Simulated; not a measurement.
# NiS2 (pentagonal sheet): band edges against the vacuum level

How far do hybrids and GW move each band edge of NiS2 (pentagonal sheet) on an absolute scale?

Method: density functionals and G0W0, plane waves, PAW, Coulomb interaction cut off across the vacuum.

Report form: the programs' logs are mostly left out.

In doubt: one-shot GW on d or f shells is unsure (steps 5, 6, 7, 8), so the values of those runs are not to be relied on.

## 1. The structure

The cell holds 6 atoms: 2 Ni and 4 S. Its edges and angles: a = 5.219 Å, b = 5.330 Å, c = 25.500 Å, α = 90.0°, β = 90.0°, γ = 90.0°. Vacuum lies along c.

The structure was relaxed with PBE. The runs that relaxed it are not among those shown. The default PAW set here is soft_2. Its files were made with PBE. The Coulomb interaction is cut off across the vacuum.

## 2. PBE, 4×4×1 mesh

Levels along a band path, at the cheap level, show where the edges lie and whether the meshes to come will hold them.

This step: DFT, PBE, plane waves, PAW.

File input.yaml:

```yaml
crystal:
  lattice:
    - [5.2194619928, 0.0, 0.0]
    - [0.0, 5.3295523512, 0.0]
    - [0.0, 0.0, 25.5]
  atoms:
    - { symbol: Ni, position: [0.0, 0.0, 0.5] }
    - { symbol: Ni, position: [0.5, 0.5, 0.5] }
    - { symbol: S, position: [0.1173714194, 0.3756028485, 0.4774467022] }
    - { symbol: S, position: [0.8826285806, 0.6243971515, 0.5225532978] }
    - { symbol: S, position: [0.3826285806, 0.8756028485, 0.4774467022] }
    - { symbol: S, position: [0.6173714194, 0.1243971515, 0.5225532978] }
  periodic: [true, true, false]
kpoints:
  mp_grid: { grid: [4, 4, 1] }
  band_path:
    path: [[0, 0, 0], [0.5, 0, 0], [0.5, 0.5, 0], [0, 0.5, 0], [0, 0, 0]]
    npoints: 10
hamiltonian:
  xc: pbe
scf:
  occupations: { method: fermi_dirac, width: 0.02 }
  n_extra_bands: 6
output:
  eigenvalues: true
  write_density: true
  write_potential: true
  elf: true
  volumetric_format: npy
```

Launch:

```bash
$ dft run input.yaml --threads 8 --pin off --max-ram 17510MiB --backend cpu --events-out ev --progress --plain --runs-dir out
```

Elapsed: 5 s, on 8 threads of Intel Xeon 6975P-C (Granite Rapids), shared host; peak memory 1.6 GiB.

Numbers from this step:

- filled bands: 30
- gap: 0.8139 eV
- valence top at: Γ
- conduction bottom at: S
- least direct gap: 1.214 eV
- cell height: 25.5 Å
- thickness between outer atoms: 1.150 Å
- ionisation potential (top face): 5.285 eV
- electron affinity (top face): 4.471 eV

The gap is indirect, with the least direct gap 0.40 eV higher.

The planar mean of the electrostatic potential energy by height above the sheet's middle:

| height above the sheet's middle (Å) | planar mean of the electrostatic potential energy (eV) |
| --- | --- |
| -4.0 | -0.00121 |
| -3.5 | -0.00507 |
| -3.0 | -0.0221 |
| -2.5 | -0.0999 |
| -2.0 | -0.453 |
| -1.5 | -2.16 |
| -1.0 | -8.02 |
| -0.5 | -14.9 |
| 0.0 | -20.0 |
| 0.5 | -14.9 |
| 1.0 | -8.02 |
| 1.5 | -2.16 |
| 2.0 | -0.453 |
| 2.5 | -0.0999 |
| 3.0 | -0.0221 |
| 3.5 | -0.00507 |
| 4.0 | -0.00121 |

## 3. HSE06, 2×2×1 mesh

The screened hybrid is the usual rung above semilocal functionals: a quarter of exact exchange, cut off beyond a few ångström.

This step: DFT, HSE06, plane waves, PAW.

input.yaml, the sections that differ from step 2:

```yaml
kpoints:
  mp_grid: { grid: [2, 2, 1] }
  band_path:
    path:
      - [0.0, 0.0, 0.0]
      - [0.5, 0.0, 0.0]
      - [0.5, 0.5, 0.0]
      - [0.0, 0.5, 0.0]
      - [0.3, 0.0, 0.0]
    npoints: 1
hamiltonian:
  xc: hse06
scf:
  occupations: { method: fixed }
  n_extra_bands: 6
  convergence: { dr2_threshold: 1.0e-10 }
# crystal, output: as in step 2
```

It took 39 s on 8 threads; peak memory 1.7 GiB; 4.3 min of CPU time.

Numbers from this step:

| Property | Result |
| --- | --- |
| gap | 2.460 eV |
| valence top at | k = (0.300, 0.000, 0.000) |
| conduction bottom at | S |
| least direct gap | 2.680 eV |
| cell height | 25.5 Å |
| thickness between outer atoms | 1.150 Å |
| ionisation potential (top face) | 6.338 eV |
| electron affinity (top face) | 3.878 eV |
| exact-exchange fraction | 0.25 |

The gap stands +1.65 eV against PBE, and the valence top moves to (0.300, 0.000, 0.000).

## 4. PBE0, 2×2×1 mesh

PBE0 differs from HSE06 by long-range exchange, so the pair shows what that tail is worth.

This step: DFT, PBE0, plane waves, PAW.

Edit input.yaml of step 3 so:

```diff
@@ -24,3 +24,3 @@
 hamiltonian:
-  xc: hse06
+  xc: pbe0
 scf:
@@ -28,3 +28,2 @@
   n_extra_bands: 6
-  convergence: { dr2_threshold: 1.0e-10 }
 output:
```

Run time: 72 s. Hardware: 8 threads; peak memory 1.6 GiB.

This step gave:

```
gap                             : 3.192 eV
valence top at                  : k = (0.300, 0.000, 0.000)
conduction bottom at            : S
least direct gap                : 3.401 eV
ionisation potential (top face) : 6.707 eV
electron affinity (top face)    : 3.514 eV
```

The gap stands +2.38 eV against PBE, and the valence top moves to (0.300, 0.000, 0.000).

## 5. G0W0@PBE, 168 bands, 4×4×1 mesh

Now the one-shot GW correction: screening in the RPA, then the self-energy of the levels asked for.

This step: G0W0 on PBE, plane waves, PAW.

Edit input.yaml of step 4 so:

```diff
@@ -14,21 +14,12 @@
 kpoints:
-  mp_grid: { grid: [2, 2, 1] }
-  band_path:
-    path:
-      - [0.0, 0.0, 0.0]
-      - [0.5, 0.0, 0.0]
-      - [0.5, 0.5, 0.0]
-      - [0.0, 0.5, 0.0]
-      - [0.3, 0.0, 0.0]
-    npoints: 1
+  mp_grid: { grid: [4, 4, 1] }
 hamiltonian:
-  xc: pbe0
+  xc: pbe
 scf:
   occupations: { method: fixed }
-  n_extra_bands: 6
-output:
-  eigenvalues: true
-  write_density: true
-  write_potential: true
-  elf: true
-  volumetric_format: npy
+gw:
+  n_empty_bands: 138
+  ecut_chi: 19.5
+  qp_bands: [v2, c2]
+  qp_kpoints: band_edges
+  screening: { model: contour_deformation }
```

Elapsed: 25 s, on 8 threads; peak memory 2.7 GiB; 2.7 min of CPU time.

This step gave:

```
bands summed                                 : 168
plane waves in the screening matrix          : 131
G0W0 gap on the mesh                         : 2.512 eV
k of the valence top                         : 0.25, 0, 0
k of the conduction bottom                   : -0.5, -0.5, 0
starting gap on the mesh                     : 0.8139 eV
least direct G0W0 gap on the computed points : 2.753 eV
```

The gap on the mesh goes from 0.81 eV to 2.51 eV, a correction of +1.70 eV, though a band edge has moved to another state.

## 6. G0W0@PBE, 422 bands, 4×4×1 mesh

Bands and screening cutoff are moved together, since each hides the error of the other.

Edit input.yaml of step 5 so:

```diff
@@ -20,4 +20,4 @@
 gw:
-  n_empty_bands: 138
-  ecut_chi: 19.5
+  n_empty_bands: 392
+  ecut_chi: 39.0
   qp_bands: [v2, c2]
```

Wall time 1.8 min (8 threads); peak memory 6.4 GiB.

This step gave:

```
bands summed                                 : 422
plane waves in the screening matrix          : 405
G0W0 gap on the mesh                         : 2.154 eV
k of the valence top                         : 0, 0, 0
k of the conduction bottom                   : -0.5, -0.5, 0
starting gap on the mesh                     : 0.8139 eV
least direct G0W0 gap on the computed points : 2.398 eV
```

Against the run with 4×4×1 mesh, 138 empty bands, screening to 19.5 eV, the gap moves by −0.36 eV.

## 7. G0W0@PBE, 874 bands, 4×4×1 mesh

Edit input.yaml of step 6 so:

```diff
@@ -19,5 +19,6 @@
   occupations: { method: fixed }
+  convergence: { dr2_threshold: 1.0e-10 }
 gw:
-  n_empty_bands: 392
-  ecut_chi: 39.0
+  n_empty_bands: 844
+  ecut_chi: 65.0
   qp_bands: [v2, c2]
```

Elapsed: 4.3 min, on 8 threads; peak memory 13 GiB.

This step gave:

* bands summed: 874
* plane waves in the screening matrix: 853
* G0W0 gap on the mesh: 1.928 eV
* k of the valence top: 0, 0, 0
* k of the conduction bottom: -0.5, -0.5, 0
* starting gap on the mesh: 0.8139 eV
* least direct G0W0 gap on the computed points: 2.205 eV

Against the run with 4×4×1 mesh, 392 empty bands, screening to 39 eV, the gap moves by −0.23 eV.

## 8. G0W0@PBE, 1580 bands, 4×4×1 mesh

Edit input.yaml of step 7 so:

```diff
@@ -19,6 +19,5 @@
   occupations: { method: fixed }
-  convergence: { dr2_threshold: 1.0e-10 }
 gw:
-  n_empty_bands: 844
-  ecut_chi: 65.0
+  n_empty_bands: 1550
+  ecut_chi: 97.5
   qp_bands: [v2, c2]
```

The job ended after 22 min (8 threads; peak memory 15 GiB).

Numbers from this step:

```
bands summed                                 : 1580
plane waves in the screening matrix          : 1545
G0W0 gap on the mesh                         : 1.802 eV
k of the valence top                         : 0, 0, 0
k of the conduction bottom                   : -0.5, -0.5, 0
starting gap on the mesh                     : 0.8139 eV
least direct G0W0 gap on the computed points : 2.114 eV
```

Against the run with 4×4×1 mesh, 844 empty bands, screening to 65 eV, the gap moves by −0.13 eV.

## 9. Edges on one scale

Energies in eV below the vacuum level of the top face. Times are wall times on 8 threads of Intel Xeon 6975P-C (Granite Rapids), shared host, good to a factor of about two.

| level | mesh | ionisation potential | electron affinity | difference | time |
| --- | --- | --- | --- | --- | --- |
| PBE | 4×4×1 | 5.28 | 4.47 | 0.81 | 5 s |
| HSE06 | 2×2×1 | 6.34 | 3.88 | 2.46 | 39 s |
| PBE0 | 2×2×1 | 6.71 | 3.51 | 3.19 | 72 s |
| G0W0@PBE, 168 bands | 4×4×1 | 6.03 | 3.52 | 2.51 | 25 s |
| G0W0@PBE, 422 bands | 4×4×1 | 5.61 | 3.46 | 2.15 | 1.8 min |
| G0W0@PBE, 874 bands | 4×4×1 | 5.44 | 3.51 | 1.93 | 4.3 min |
| G0W0@PBE, 1580 bands | 4×4×1 | 5.43 | 3.63 | 1.80 | 22 min |

## 10. What came out

```
PBE                                            : IP 5.28 eV, EA 4.47 eV
HSE06                                          : IP 6.34 eV, EA 3.88 eV
PBE0                                           : IP 6.71 eV, EA 3.51 eV
G0W0@PBE, 1580 bands (short of the band limit) : IP 5.43 eV, EA 3.63 eV
estimated G0W0 limit                           : IP 5.42 eV, EA 3.78 eV
known limits                                   : not at the basis limit; coarse mesh for a sheet; no spin polarisation; d states lean on the start
```

**Reading.** From 168 to 1580 bands the ionisation potential grows by −0.60 eV while the gap changes by −0.71 eV. A line in one over the bands estimates limits of 5.42 eV and 3.78 eV; the pair below gives 5.28 eV for the first, so the estimate is still climbing and is likely low. Against PBE, G0W0 at that limit moves the valence edge by −0.14 eV and the conduction edge by +0.70 eV. Absolute G0W0 levels, the valence edge above all, usually converge more slowly with bands than the gap, and all values hold for this one mesh. The mesh in the plane is coarse for a sheet; gap and any exciton binding can still move on denser ones. The runs have no spin polarisation. For a closed low-spin shell that is the natural state; where a d or f shell is open it is a constraint, and the gap is then not the crystal's own. With d states at the gap, one-shot GW leans hard on its start.

[Paths, hosts, dates, memory and timing lines, banners, echoed tables and standing remarks are left out of the program output.]

[Logs are printed without paths, hosts, clocks, repeated set-up lines and the standing remarks that a program may print on its own settings, such as how far it seeks lower states.]

[Runs of the session that timed out or met a known fault of the program may be left out.]

[Cells called generated may have been cut or substituted from an entry of the Crystallography Open Database or the Materials Project.]

[Hosts, paths, dates, database ids (printed as entryN), source tags and the programs' standing remarks are cut or masked in the printed files.]
